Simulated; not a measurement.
# InS (GaSe type monolayer): band gap by G0W0 on PBE, part 2 of 2

Wanted: the fundamental gap of InS (GaSe type monolayer) with a many-body correction, and what it costs.

PBE, then G0W0 on it, plane waves, PAW. Known limits of the many-body steps: not at the basis limit; coarse mesh for a sheet; no spin-orbit coupling.

So far. Step 3 (The PBE band structure): The gap is indirect, with the least direct gap 0.09 eV higher.

## 4. G0W0 on the 6×6×1 mesh

Now the one-shot GW correction: screening in the RPA, then the self-energy of the levels asked for. This step takes PAW set soft_1 files.

This step: G0W0 on PBE, plane waves, PAW; PAW set soft_1.

File input.yaml:

```yaml
crystal:
  lattice:
    - [3.8746900943, 0.0, 0.0]
    - [-1.9373450472, 3.3555800535, 0.0]
    - [0.0, 0.0, 33.6]
  atoms:
    - { symbol: In, position: [0.3333333333, 0.6666666667, 0.5416468838] }
    - { symbol: In, position: [0.3333333333, 0.6666666667, 0.4583531162] }
    - { symbol: S, position: [0.6666666667, 0.3333333333, 0.5771880824] }
    - { symbol: S, position: [0.6666666667, 0.3333333333, 0.4228119176] }
  periodic: [true, true, false]
kpoints:
  mp_grid: { grid: [6, 6, 1] }
hamiltonian:
  xc: pbe
  pseudopotentials: { kind: paw, paw: { folder: soft_1 } }
scf:
  occupations: { method: fixed }
  convergence: { dr2_threshold: 1.0e-10 }
gw:
  n_empty_bands: 350
  ecut_chi: 50.0
  qp_bands: [v2, c2]
  qp_kpoints: band_edges
  screening: { model: contour_deformation }
```

Command:

```bash
> dft run input.yaml --threads 8 --pin off --max-ram 17510MiB --backend cpu --events-out ev --progress --plain --runs-dir out
```

Numbers of over 12 decimals in the logs are rounded to 6 here.

The log of the run:

```text
[...]
Crystal: 4 atoms, lattice volume = 436.862 Å³
Basis set: ecut = 420 eV, 8657 PW (Γ)
Bands: 23, of which v1, the nominal top of the filled ones, is band 19 counted from 1 (18 counted from 0)
Symmetry: 12 space group operations
[...]
k-points: 7 of 36 (time reversal used)
[...]
SCF iter   1: F=—  HF=-13002.889012 eV  |F-HF|=—  |Δ(HF+E_count)|=         —  Δρ=1.88e-2  dr2=3.30e0  ethr=3.10e-3  ⟨swp⟩=7.3  Hψ=909  notcnv=0  defer=14
[...]
SCF iter  11: F=-13002.066605 eV  HF=-13002.066605 eV  |F-HF|=2.73e-11  |Δ(HF+E_count)|=  3.82e-11  Δρ=4.05e-8  dr2=1.34e-11  ethr=1.00e-12  ⟨swp⟩=15.0  Hψ=1007  notcnv=0
SCF 1 converged in 11 iterations: F = -13002.066605 eV  dr2 = 1.34e-11
[...]
G₀W₀ screening: q 1/7
[... further progress lines ...]
SCF converged after 11 iterations
Free energy (F): -13002.066605 eV
[...]
Internal energy: -13002.066605 eV  (E = F + TS)
E sigma→0 (E₀):  -13002.066605 eV
Fermi energy:    -6.407389 eV
[...]
--- Band table (eV; the first three rows and the last of 7) ---
  k-point 0: bands = [... 15 lower, -7.1193, -7.0579, -7.0579, -6.4925, -4.5500, -3.1141, -0.7844, -0.7844]
  k-point 1: bands = [... 15 lower, -7.9812, -7.4052, -7.3133, -6.4074, -3.7010, -2.4524, -1.6391, -0.6908]
  k-point 2: bands = [... 15 lower, -8.1856, -7.9009, -7.7603, -6.6648, -3.6524, -3.4159, -1.6144, -1.1932]
  k-point 6: bands = [... 15 lower, -9.3508, -8.1883, -7.7791, -7.2946, -3.6757, -2.8666, -2.1400, -1.0937]
--- G₀W₀: contour deformation, 6 samples at zero and on the imaginary axis and 2 off it, 36 q-points, 350 empty bands' worth ---
  eigenvalues of the whole cell's RPA ε∞ on this k-mesh (on a slab, of 1 + 4πα/V) = 1.1962, 2.4046, 2.4046; static W/v taken at q = 0 is 0.584750
  gw.qp_kpoints: band_edges: 7 of 7 stored k-points solved, in 1 pass; an edge of the gap read off the rows below is read off those points alone
    ik  band        ε_KS         Σx   Σc(E_QP)       V_xc       Z   E_QP_lin       E_QP  E_QP is
     0    18     -7.0579   -18.7064     2.1872   -16.0689  0.7396    -7.5127    -7.5081  root
     0    19     -6.4925   -15.9735     1.6473   -13.7637  0.7465    -7.0621    -7.0550  root
     0    20     -4.5500    -9.8813    -2.8614   -13.5242  0.7801    -3.7585    -3.7685  root
     0    21     -3.1141    -7.9305    -3.4482   -12.1540  0.7851    -2.3277    -2.3387  root
     1    18     -7.3133   -18.5136     2.2551   -15.7751  0.7371    -7.8024    -7.7967  root
     1    19     -6.4074   -16.1734     1.6333   -13.9896  0.7486    -6.9644    -6.9578  root
     1    20     -3.7010   -10.5234    -3.0589   -14.4953  0.7694    -2.7713    -2.7881  root
     1    21     -2.4524    -7.4734    -3.5870   -11.8409  0.7766    -1.6574    -1.6718  root
     2    18     -7.7603   -18.2354     2.3917   -15.3099  0.7317    -8.3018    -8.2940  root
     2    19     -6.6648   -16.1299     1.6058   -13.9560  0.7503    -7.2400    -7.2328  root
     2    20     -3.6524    -7.2503    -3.1509   -11.0013  0.7846    -3.0453    -3.0523  root
     2    21     -3.4159   -10.1679    -3.2933   -14.4419  0.7709    -2.4143    -2.4352  root
     3    18     -7.9604   -18.1206     2.4540   -15.1135  0.7291    -8.5220    -8.5134  root
     3    19     -7.2194   -15.3165     1.5747   -13.0989  0.7513    -7.8722    -7.8623  root
     3    20     -3.9708    -8.0227    -2.9179   -11.5128  0.7808    -3.3925    -3.3985  root
     3    21     -3.6490    -9.7726    -3.2435   -13.9676  0.7772    -2.6793    -2.6975  root
     4    18     -7.9595   -17.9433     2.4032   -14.9818  0.7284    -8.5267    -8.5177  root
     4    19     -6.4903   -16.3143     1.6193   -14.1471  0.7499    -7.0446    -7.0382  root
     4    20     -3.1179   -10.8445    -3.3409   -15.2211  0.7617    -2.0563    -2.0821  root
     4    21     -2.8004    -7.6675    -3.3324   -11.6866  0.7743    -2.1025    -2.1137  root
     5    18     -7.9070   -17.5468     2.6982   -14.2541  0.7081    -8.5140    -8.5014  root
     5    19     -7.0079   -15.7297     1.5782   -13.5429  0.7522    -7.6250    -7.6165  root
     5    20     -3.5176    -7.9373    -3.0070   -11.5317  0.7769    -2.9233    -2.9302  root
     5    21     -3.1222   -10.3572    -3.3646   -14.7577  0.7683    -2.0617    -2.0864  root
     6    18     -7.7791   -17.6217     2.6920   -14.3444  0.7101    -8.3779    -8.3645  root
     6    19     -7.2946   -15.1387     1.4157   -13.0699  0.7601    -7.9570    -7.9476  root
     6    20     -3.6757    -7.2372    -2.9823   -10.7410  0.7814    -3.1490    -3.1543  root
     6    21     -2.8666   -10.4528    -3.4774   -15.0048  0.7663    -1.7634    -1.7920  root
```

Elapsed: 97 s, on 8 threads of Arm Neoverse V2, shared host; peak memory 6.2 GiB.

This step gave:

```yaml
bands_summed: 369
plane_waves_in_the_screening_matrix: 339
q_points_in_the_mesh: 36
g0w0_gap_on_the_mesh: 3.189 eV
k_of_the_valence_top: 0, 0.1667, 0
k_of_the_conduction_bottom: 0, 0, 0
starting_gap_on_the_mesh: 1.857 eV
z_at_the_valence_top: 0.7486
z_at_the_conduction_bottom: 0.7801
least_direct_g0w0_gap_on_the_computed_points: 3.286 eV
```

The gap on the mesh goes from 1.86 eV to 3.19 eV, a correction of +1.33 eV. Between the two edge states, bare exchange in place of the xc potential would open the gap by 5.83 eV, and correlation takes back 4.49 eV.

Limits: finite bands, cutoff and mesh; coarse mesh for a sheet; no spin-orbit coupling. v1 is the top filled band, c1 the lowest empty one. Levels before and after the correction, in eV, zero at the valence-band top of each column:

```csv
,conduction bottom,valence top
Kohn-Sham,1.86,0.00
G0W0,3.19,0.00
```

```csv
,level,occupation,energy (eV)
Kohn-Sham,Γ v2,2,-0.650
Kohn-Sham,Γ v1,2,-0.085
Kohn-Sham,Γ c1,0,1.857
Kohn-Sham,Γ c2,0,3.293
Kohn-Sham,(0 0.167 0) v2,2,-0.906
Kohn-Sham,(0 0.167 0) v1,2,0.000
Kohn-Sham,(0 0.167 0) c1,0,2.706
Kohn-Sham,(0 0.167 0) c2,0,3.955
G0W0,Γ v2,2,-0.550
G0W0,Γ v1,2,-0.097
G0W0,Γ c1,0,3.189
G0W0,Γ c2,0,4.619
G0W0,(0 0.167 0) v2,2,-0.839
G0W0,(0 0.167 0) v1,2,0.000
G0W0,(0 0.167 0) c1,0,4.170
G0W0,(0 0.167 0) c2,0,5.286
```

How the two edges are built up, in eV (the quasiparticle level is the starting level plus Σx plus Σc less Vxc):

```csv
run,edge,start,Σx,Σc,Vxc,Z,QP
G0W0,valence top,-6.41,-16.17,1.63,-13.99,0.75,-6.96
G0W0,conduction bottom,-4.55,-9.88,-2.86,-13.52,0.78,-3.77
```

## 5. What spin-orbit coupling does to the gap

Spin-orbit coupling can split or shift the edges; a non-collinear run measures by how much.

This step: DFT, PBE with spin-orbit coupling, plane waves, PAW; PAW set soft_1.

File input.yaml:

```yaml
crystal:
  lattice:
    - [3.8746900943, 0.0, 0.0]
    - [-1.9373450472, 3.3555800535, 0.0]
    - [0.0, 0.0, 33.6]
  atoms:
    - { symbol: In, position: [0.3333333333, 0.6666666667, 0.5416468838] }
    - { symbol: In, position: [0.3333333333, 0.6666666667, 0.4583531162] }
    - { symbol: S, position: [0.6666666667, 0.3333333333, 0.5771880824] }
    - { symbol: S, position: [0.6666666667, 0.3333333333, 0.4228119176] }
  periodic: [true, true, false]
kpoints:
  mp_grid: { grid: [6, 6, 1] }
  band_path:
    path:
      - [0.0, 0.0, 0.0]
      - [0.5, 0.0, 0.0]
      - [0.3333333333, 0.3333333333, 0.0]
      - [0.1, 0.1, 0.0]
    npoints: 1
hamiltonian:
  xc: pbe
  pseudopotentials: { kind: paw_fr, paw: { folder: soft_1 } }
scf:
  occupations: { method: fixed }
  n_extra_bands: 10
magnetization:
  noncollinear: true
  spin_orbit: true
output:
  eigenvalues: true
  forces: true
  stress: true
```

The log of the run:

```text
[...]
non-collinear run that drives no moment, with spin-orbit: no starting moment large enough to seed its density (crystal.atoms[].spin), no starting occupations that ask for one, no magnetisation constraint and no magnetic field, so the semilocal B_xc is pinned to zero
Crystal: 4 atoms, lattice volume = 436.862 Å³
Basis set: ecut = 420 eV, 8657 PW (Γ), exchange–correlation on 54×54×450 points (8 copies of the dense FFT grid, shifted against one another)
Bands: 48, of which v1, the nominal top of the filled ones, is band 38 counted from 1 (37 counted from 0)
Symmetry: 12 space group operations + 12 with time reversal
[...]
k-points: 7 of 36 (time reversal used)
Projection manifold: j_resolved (fully-relativistic pseudo-atomic orbitals)
[...]
SCF iter   1: F=—  HF=-13006.723080 eV  |F-HF|=—  |Δ(HF+E_count)|=         —  Δρ=1.88e-2  dr2=3.26e0  dr2_m=0.00e0 (ungated)  ethr=3.10e-3  |M|=0.00e0 ∫|m|=0.00e0 μB  |m|>n=0.0e0 m-floor=0.0e0 τ_xc=0.0e0  β_m=0.30  ⟨swp⟩=7.9  Hψ=1928  notcnv=0  defer=42
[...]
spin=Noncollinear: Resta preconditioning applied to the charge; magnetization (m_x, m_y, m_z) channels mix plain (no charge-response kernel on spin).
SCF iter   2: F=—  HF=-13005.995207 eV  |F-HF|=—  |Δ(HF+E_count)|=   7.28e-1  Δρ=1.01e-2  dr2=4.97e-1  dr2_m=0.00e0 (ungated)  ethr=3.10e-3  |M|=0.00e0 ∫|m|=0.00e0 μB  |m|>n=0.0e0 m-floor=0.0e0 τ_xc=0.0e0  β_m=0.37  ⟨swp⟩=4.4  Hψ=651  notcnv=0  defer=42
[...]
SCF iter   9: F=-13005.914398 eV  HF=-13005.914398 eV  |F-HF|=7.57e-10  |Δ(HF+E_count)|=   8.42e-8  Δρ=1.15e-6  dr2=4.98e-9  dr2_m=0.00e0 (ungated)  ethr=2.63e-10  |M|=0.00e0 ∫|m|=0.00e0 μB  |m|>n=0.0e0 m-floor=0.0e0 τ_xc=0.0e0  ⟨swp⟩=27.1  Hψ=2892  notcnv=0
SCF 1 converged in 9 iterations: F = -13005.914398 eV  dr2 = 4.98e-9
[...]
SCF converged after 9 iterations
Magnetization: |M| = 0.0000 μB,  M = (+0.0000, +0.0000, +0.0000) μB
Absolute magnetization: 0.0000 μB (∫|m|)
  site 0: m = (+0.0000, +0.0000, +0.0000) μB, |m| = 0.0000 μB  (R = 1.05 Å)
  site 1: m = (+0.0000, +0.0000, +0.0000) μB, |m| = 0.0000 μB  (R = 1.05 Å)
  site 2: m = (+0.0000, +0.0000, +0.0000) μB, |m| = 0.0000 μB  (R = 1.05 Å)
  site 3: m = (+0.0000, +0.0000, +0.0000) μB, |m| = 0.0000 μB  (R = 1.05 Å)
Free energy (F): -13005.914398 eV
[...]
Internal energy: -13005.914398 eV  (E = F + TS)
E sigma→0 (E₀):  -13005.914398 eV
Fermi energy:    -6.404863 eV
[...]
--- Forces (eV/Å), atoms counted from 1 ---
  atom   1  In    -0.00000000     0.00000000     0.05619074
  atom   2  In    -0.00000000     0.00000000    -0.05619074
  atom   3  S      0.00000000    -0.00000000     0.06085757
  atom   4  S      0.00000000    -0.00000000    -0.06085757
  max |Σ_I F_I| component: 7.40e-17 eV/Å
--- 2D stress c σ (N/m, compression-positive) ---
        1.078582       0.000000       0.000000
        0.000000       1.078582       0.000000
        0.000000       0.000000       0.000000
  P = ½ c Tr σ = 1.0786 N/m
--- Band table (eV; the first three rows and the last of 7) ---
  k-point 0: bands = [... 34 lower, -7.0197, -7.0197, -6.4863, -6.4863, -4.5462, -4.5462, -3.1237, -3.1237, ... 6 higher]
  k-point 1: bands = [... 34 lower, -7.3140, -7.3140, -6.4049, -6.4049, -3.6967, -3.6967, -2.4646, -2.4646, ... 6 higher]
  k-point 2: bands = [... 34 lower, -7.7612, -7.7612, -6.6627, -6.6627, -3.6529, -3.6529, -3.4109, -3.4109, ... 6 higher]
  k-point 6: bands = [... 34 lower, -7.8019, -7.7608, -7.3022, -7.2829, -3.7105, -3.6323, -2.8767, -2.8465, ... 6 higher]
  ° read free of the cell's end (the report's vacuum.weakly_bound_levels)
```

Wall time 9.9 s (8 threads); peak memory 2.3 GiB.

Numbers from this step:

```
gap                             : 1.854 eV
valence top at                  : k = (0.100, 0.100, 0.000)
conduction bottom at            : Γ
least direct gap                : 1.940 eV
cell height                     : 33.6 Å
thickness between outer atoms   : 5.187 Å
ionisation potential (top face) : 6.400 eV
electron affinity (top face)    : 4.546 eV
```

The gap is that of PBE.

With spin-orbit coupling the PBE gap goes from 1.854 eV to 1.854 eV, a change of −0.0001 eV, read at the same corners and edge points and on the mesh. Added to the G0W0 gap, 3.186 eV (3.189 eV on the mesh, less 0.003 eV for edges off it), it gives 3.186 eV.

## 6. Summary of results

```
PBE gap                    : 1.85 eV, indirect
G0W0 gap on the mesh       : 3.19 eV, from k = (0.000, 0.167, 0.000) to k = Γ
with the spin-orbit change : 3.19 eV
GW settings                : 6×6×1 mesh, 350 empty bands, screening to 50 eV, PAW set soft_1 files
known limits               : not at the basis limit; coarse mesh for a sheet
```

What this shows: The correction moves the gap on the mesh from 1.86 eV to 3.19 eV (+1.33 eV): the valence edge shifts by −0.55 eV and the conduction edge by +0.78 eV on the run's own scale; in a sheet such absolute shifts are far from their band limit. Z is 0.75 and 0.78 at the edges, as usual for well-defined quasiparticles. The GW step took 97 s, about 30 times the 3.2 s of the PBE step. The run is at finite bands, cutoff and mesh; with a second rung (165 bands and 28 eV gave 3.20 eV, 369 bands and 50 eV 3.19 eV), a line in one over the bands estimates the limit at 3.18 eV on this mesh. The mesh in the plane is coarse for a sheet; gap and any exciton binding can still move on denser ones.

[Paths, hosts, dates, memory and timing lines, banners, echoed tables and standing remarks are left out of the program output.]

[Logs are printed without paths, hosts, clocks, repeated set-up lines and the standing remarks that a program may print on its own settings, such as how far it seeks lower states.]

[Runs of the session that timed out or met a known fault of the program may be left out.]

[Cells called generated may have been cut or substituted from an entry of the Crystallography Open Database or the Materials Project.]

[Hosts, paths, dates, database ids (printed as entryN), source tags and the programs' standing remarks are cut or masked in the printed files.]
